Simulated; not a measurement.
# Magnetoresistance across the layers: Cu(110) / 4 Ni(110) / 4 Cu(110) / 4 Ni(110) / Cu(110), part 3 of 3

Aim: conductance with parallel and antiparallel films against the spacer's thickness, first Cu(110) / 4 Ni(110) / 4 Cu(110) / 4 Ni(110) / Cu(110).

unnamed code; plane-wave DFT, PBE, PAW files, collinear spin; ballistic transport by layer matching (Landauer), zero bias; PAW set soft_1.

So far, junction conductance per cell (G₀): step 2 (parallel, 4-layer spacer) 0.858; step 3 (other starting moments, alignment antiparallel) 0.758; step 6 (26 atoms, spacer layers 5) 0.827; step 7 (26 atoms, spacer layers 5, alignment antiparallel) 0.698.

In doubt: warnings of the run leave room for a lower electronic state (steps 2, 7, 11), so energies may not be the lowest and differences between runs may mislead.

## (9) Coupling energy, 5-layer spacer

This step: plane-wave DFT, PBE, PAW files, collinear spin; ballistic transport by layer matching (Landauer), zero bias; (E parallel - E antiparallel) / 2A, printed in mJ/m^2; PAW set soft_1.

Numbers from this step:

- E parallel less E antiparallel: -0.009119 eV
- coupling of the two films: -7.906 mJ/m²

The parallel state lies lower, by 9.1 meV per cell.

## (10) Parallel, 6-layer spacer, spacer layers 6

The spacer grows to 6 layers, parallel moments first.

This step: plane-wave DFT, PBE, PAW files, collinear spin; ballistic transport by layer matching (Landauer), zero bias; PAW set soft_1.

System of this step: Cu(110) / 4 Ni(110) / 6 Cu(110) / 4 Ni(110) / Cu(110). The cell holds 26 atoms: 18 Cu and 8 Ni. Cell: a = 2.556 Å, b = 3.615 Å, c = 32.478 Å, α = 90.0°, β = 90.0°, γ = 90.0°. It derives from Cu and Ni. Regions: lead, 12 atoms (12 Cu); films, 14 atoms (8 Ni and 6 Cu). The structure is stacked along c, and the current runs across the ab planes.

File input.yaml:

```yaml
crystal:
  lattice:
    - [2.5561627297, 0.0, 0.0]
    - [0.0, 3.61496, 0.0]
    - [0.0, 0.0, 32.4775520497]
  atoms:
    - { symbol: Cu, position: [0.0, 0.0, 0.0196763808] }
    - { symbol: Cu, position: [0.5, 0.5, 0.0590291425] }
    - { symbol: Cu, position: [0.0, 0.0, 0.0983819041] }
    - { symbol: Cu, position: [0.5, 0.5, 0.1377346658] }
    - { symbol: Cu, position: [0.0, 0.0, 0.1770874274] }
    - { symbol: Cu, position: [0.5, 0.5, 0.2164401891] }
    - { symbol: Ni, position: [0.0, 0.0, 0.2543447131], spin: 1.0 }
    - { symbol: Ni, position: [0.5, 0.5, 0.2908009993], spin: 1.0 }
    - { symbol: Ni, position: [0.0, 0.0, 0.3272572856], spin: 1.0 }
    - { symbol: Ni, position: [0.5, 0.5, 0.3637135719], spin: 1.0 }
    - { symbol: Cu, position: [0.0, 0.0, 0.4016180959] }
    - { symbol: Cu, position: [0.5, 0.5, 0.4409708575] }
    - { symbol: Cu, position: [0.0, 0.0, 0.4803236192] }
    - { symbol: Cu, position: [0.5, 0.5, 0.5196763808] }
    - { symbol: Cu, position: [0.0, 0.0, 0.5590291425] }
    - { symbol: Cu, position: [0.5, 0.5, 0.5983819041] }
    - { symbol: Ni, position: [0.0, 0.0, 0.6362864281], spin: 1.0 }
    - { symbol: Ni, position: [0.5, 0.5, 0.6727427144], spin: 1.0 }
    - { symbol: Ni, position: [0.0, 0.0, 0.7091990007], spin: 1.0 }
    - { symbol: Ni, position: [0.5, 0.5, 0.7456552869], spin: 1.0 }
    - { symbol: Cu, position: [0.0, 0.0, 0.7835598109] }
    - { symbol: Cu, position: [0.5, 0.5, 0.8229125726] }
    - { symbol: Cu, position: [0.0, 0.0, 0.8622653342] }
    - { symbol: Cu, position: [0.5, 0.5, 0.9016180959] }
    - { symbol: Cu, position: [0.0, 0.0, 0.9409708575] }
    - { symbol: Cu, position: [0.5, 0.5, 0.9803236192] }
magnetization:
  spin_polarized: true
kpoints:
  mp_grid: { grid: [16, 12, 1] }
hamiltonian:
  xc: pbe
  pseudopotentials: { kind: paw, paw: { folder: soft_1 } }
scf:
  occupations: { method: fermi_dirac, width: 0.05 }
output:
  transmission:
    leads: [[0, 1]]
    kmesh: [18, 14]
    e_range: [-0.27, 0.27]
    de: 0.036
  write_potential: true
  write_density: true
  volumetric_format: npy
```

Started as:

```bash
> dft run input.yaml --threads 8 --pin off --max-ram 15360MiB --backend cpu --events-out ev --progress --plain --runs-dir out
```

Numbers of over 12 decimals in the logs are rounded to 6 here.

Log:

```text
[...]
Crystal: 26 atoms, lattice volume = 300.106 Å³
Basis set: ecut = 420 eV, 5893 PW (Γ)
Bands: 297, of which v1, the nominal top of the filled ones, is band 243 counted from 1 (242 counted from 0)
Symmetry: 8 space group operations
[...]
k-points: 63 of 192
[...]
Starting moments: Σ|m| = 8 μB on 8 of 26 sites
[...]
points     : 80, standing for a mesh of 18 x 14
[...]
filled         : 10.3 meV under the level at which it is neutral
    channels       : 1.369048e0 up, 1.369048e0 down
[...]
slowest decay  : 0.1429 /Å at (0.0556, 0.4286)
  junction   : crystal 0 to crystal 0, 0.00 to 29.92 Å
    transmission   : 1.081013e0 up, 6.491328e-1 down
[...]
resistance     : 3.7835e-4 Ω µm² beyond half of each lead's own
[key lines of the parts left out:]
SCF converged after 26 iterations
Magnetization: 3.9597 μB (244.9799 up, 241.0201 down)
Free energy (F): -165970.746051 eV
Fermi energy:    16.723916 eV
```

The job ended after 9.7 min (8 threads of Intel Xeon at 2.70GHz, shared host; peak memory 8.8 GiB).

This step gave:

```yaml
free_energy: -165970.7461 eV
energy_at_zero_smearing: -165970.6631 eV
magnetization: 3.960 μB
absolute_magnetization: 4.678 μB
step_of_the_lead_s_potential: 7.5 meV
lead_conductance_per_cell: 1.364 G₀
conductance_of_the_junction: 7.20e14 S/m²
junction_conductance_per_cell: 0.8586 G₀
estimated_errors_of_the_junction_s_conductance: 0.1, 0.7, 8.6, 1572, 0.8 % (energy step, band edges, k-mesh, leads' steps, distance from neutral)
area_resistance_that_the_stack_adds_contact_term_taken_off_spin_by_spin: 0.3784 fΩ m²
```

Per spin. The transmission, zone mean by energy, zero at the Fermi level:

```tsv
energy (eV)	T up	T down
-0.270	0.970	0.570
-0.234	0.987	0.524
-0.198	0.961	0.457
-0.162	0.991	0.482
-0.126	1.02	0.533
-0.090	1.05	0.551
-0.054	1.05	0.595
-0.018	1.07	0.651
0.018	1.08	0.649
0.054	1.09	0.718
0.090	1.10	0.757
0.126	1.11	0.778
0.162	1.13	0.799
0.198	1.12	0.823
0.234	1.12	0.821
0.270	1.11	0.859
```

The conductance of the junction is 7.2e14 S/m², 23 % over the 5.9e14 S/m² of the last finished run. The estimate from the leads' steps, 1572 %, is larger still.

## (11) Antiparallel, 6-layer spacer, spacer layers 6, alignment antiparallel

The second film's moments are reversed.

input.yaml: that of step 10 with these lines changed.

```diff
@@ -22,6 +22,6 @@
     - { symbol: Cu, position: [0.5, 0.5, 0.5983819041] }
-    - { symbol: Ni, position: [0.0, 0.0, 0.6362864281], spin: 1.0 }
-    - { symbol: Ni, position: [0.5, 0.5, 0.6727427144], spin: 1.0 }
-    - { symbol: Ni, position: [0.0, 0.0, 0.7091990007], spin: 1.0 }
-    - { symbol: Ni, position: [0.5, 0.5, 0.7456552869], spin: 1.0 }
+    - { symbol: Ni, position: [0.0, 0.0, 0.6362864281], spin: -1.0 }
+    - { symbol: Ni, position: [0.5, 0.5, 0.6727427144], spin: -1.0 }
+    - { symbol: Ni, position: [0.0, 0.0, 0.7091990007], spin: -1.0 }
+    - { symbol: Ni, position: [0.5, 0.5, 0.7456552869], spin: -1.0 }
     - { symbol: Cu, position: [0.0, 0.0, 0.7835598109] }
```

Log:

```text
[...]
Crystal: 26 atoms, lattice volume = 300.106 Å³
Basis set: ecut = 420 eV, 5893 PW (Γ)
Bands: 297, of which v1, the nominal top of the filled ones, is band 243 counted from 1 (242 counted from 0)
Symmetry: 4 space group operations
[...]
k-points: 63 of 192
[...]
Starting moments: Σ|m| = 8 μB on 8 of 26 sites
[...]
points     : 80, standing for a mesh of 18 x 14
[...]
filled         : 11.0 meV under the level at which it is neutral
    channels       : 1.369048e0 up, 1.369048e0 down
[...]
slowest decay  : 0.1431 /Å at (0.0556, 0.4286)
  junction   : crystal 0 to crystal 0, 0.00 to 29.92 Å
    transmission   : 7.593501e-1 up, 7.599371e-1 down
[...]
resistance     : 6.9387e-4 Ω µm² beyond half of each lead's own
[key lines of the parts left out:]
SCF converged after 26 iterations
Magnetization: 0.0000 μB (243.0000 up, 243.0000 down)
Free energy (F): -165970.734721 eV
Fermi energy:    16.722763 eV
```

Run time: 16 min. Hardware: 8 threads; peak memory 9.1 GiB.

This step gave:

| Quantity | Value |
| --- | --- |
| free energy | -165970.7347 eV |
| energy at zero smearing | -165970.6465 eV |
| absolute magnetization | 4.563 μB |
| step of the lead's potential | 7.8 meV |
| lead conductance per cell | 1.363 G₀ |
| conductance of the junction | 6.38e14 S/m² |
| junction conductance per cell | 0.7603 G₀ |
| estimated errors of the junction's conductance | 0.5, 0.1, 9.8, 5.3, 1.2 % (energy step, band edges, k-mesh, leads' steps, distance from neutral) |
| area resistance that the stack adds (contact term taken off, spin by spin) | 0.6939 fΩ m² |

Per spin. Transmission, zone mean against energy, zero at the Fermi level:

```tsv
energy (eV)	T up	T down
-0.270	0.624	0.621
-0.234	0.600	0.600
-0.198	0.579	0.580
-0.162	0.593	0.592
-0.126	0.633	0.633
-0.090	0.660	0.660
-0.054	0.729	0.731
-0.018	0.750	0.750
0.018	0.759	0.760
0.054	0.813	0.813
0.090	0.836	0.837
0.126	0.844	0.844
0.162	0.861	0.861
0.198	0.874	0.874
0.234	0.890	0.890
0.270	0.919	0.919
```

The conductance of the junction is 6.4e14 S/m², 11 % under the 7.2e14 S/m² of the last finished run, no more than the error estimates, leads' steps apart, of 8.6 and 9.8 % together.

## (12) The ladder

Times are for 8 threads of Intel Xeon at 2.70GHz, shared host. The runs compared:

```tsv
no.	spacer layers	alignment	conductance of the junction (S/m²)	magnetization (μB)	time	memory (GiB)
1	4	parallel	7.19e14	3.716	11 min	7.6
2	4	antiparallel	6.35e14	3.53e-6	15 min	7.7
3	5	parallel	6.94e14	3.876	11 min	8.8
4	5	antiparallel	5.85e14	4.37e-6	14 min	9.1
5	6	parallel	7.20e14	3.960	9.7 min	8.8
6	6	antiparallel	6.38e14	7.06e-6	16 min	9.1
```

## (13) Magnetoresistance, 6-layer spacer

This step: plane-wave DFT, PBE, PAW files, collinear spin; ballistic transport by layer matching (Landauer), zero bias; (parallel - antiparallel) / antiparallel conductance; PAW set soft_1.

Numbers from this step:

```
parallel          : 7.20e14
antiparallel      : 6.38e14
magnetoresistance : 12.93 %
```

Parallel films pass 0.720 and antiparallel ones 0.638×10¹⁵ S/m², a magnetoresistance of 13 %: one spin passes both films easily only when they are parallel.

## (14) Coupling energy, 6-layer spacer

This step: plane-wave DFT, PBE, PAW files, collinear spin; ballistic transport by layer matching (Landauer), zero bias; (E parallel - E antiparallel) / 2A, printed in mJ/m^2; PAW set soft_1.

Numbers from this step:

```
E parallel less E antiparallel : -0.01656 eV
coupling of the two films      : -14.36 mJ/m²
```

The parallel state lies lower, by 17 meV per cell.

## (15) Magnetoresistance against the spacer

This step: plane-wave DFT, PBE, PAW files, collinear spin; ballistic transport by layer matching (Landauer), zero bias; against the spacer's thickness; PAW set soft_1.

Magnetoresistance against spacer:

```tsv
spacer (layers)	magnetoresistance (%)
4.000	13.2
5.000	18.6
6.000	12.9
```

## (16) Coupling against the spacer

Table of coupling of the two films by spacer:

```tsv
spacer (layers)	coupling of the two films (mJ/m²)
4.000	6.79
5.000	-7.91
6.000	-14.4
```

## (17) What came out

| Property | Result |
| --- | --- |
| magnetoresistance, 4 spacer layers | 13.2 % |
| magnetoresistance, 5 spacer layers | 18.6 % |
| magnetoresistance, 6 spacer layers | 12.9 % |
| E parallel less E antiparallel, 4 spacer layers | 7.83 meV |
| E parallel less E antiparallel, 5 spacer layers | -9.12 meV |
| E parallel less E antiparallel, 6 spacer layers | -16.6 meV |

What this shows: The ballistic magnetoresistance lies between 13 and 19 % over these spacers. The energy difference changes sign 1 time along the series. Oscillations are known from such multilayers, but so few spacers, one k-point along the stack and the coupling across the lead don't show one. The cell repeats, so the films also couple across the lead, and with one k-point along the stack and this mesh differences under about 1 meV aren't converged. Interfaces are ideal and not relaxed. One magnetic start was tried for each arrangement, and the two spins conduct in parallel without mixing. The program's error estimates for the conductances, leads' steps apart, run from 8.6 to 12 %. The program's estimate of the error from the leads' steps alone runs to 1572 %, although the steps are small; only longer leads would test it. Ni(110) is stretched by 2.6 % in plane to fit Cu(110), at its own atomic volume.

[Logs are printed without paths, hosts, clocks, repeated set-up lines and the standing remarks that a program may print on its own settings, such as how far it seeks lower states.]

[Hosts, paths, dates, database ids (printed as entryN), source tags and the programs' standing remarks are cut or masked in the printed files.]
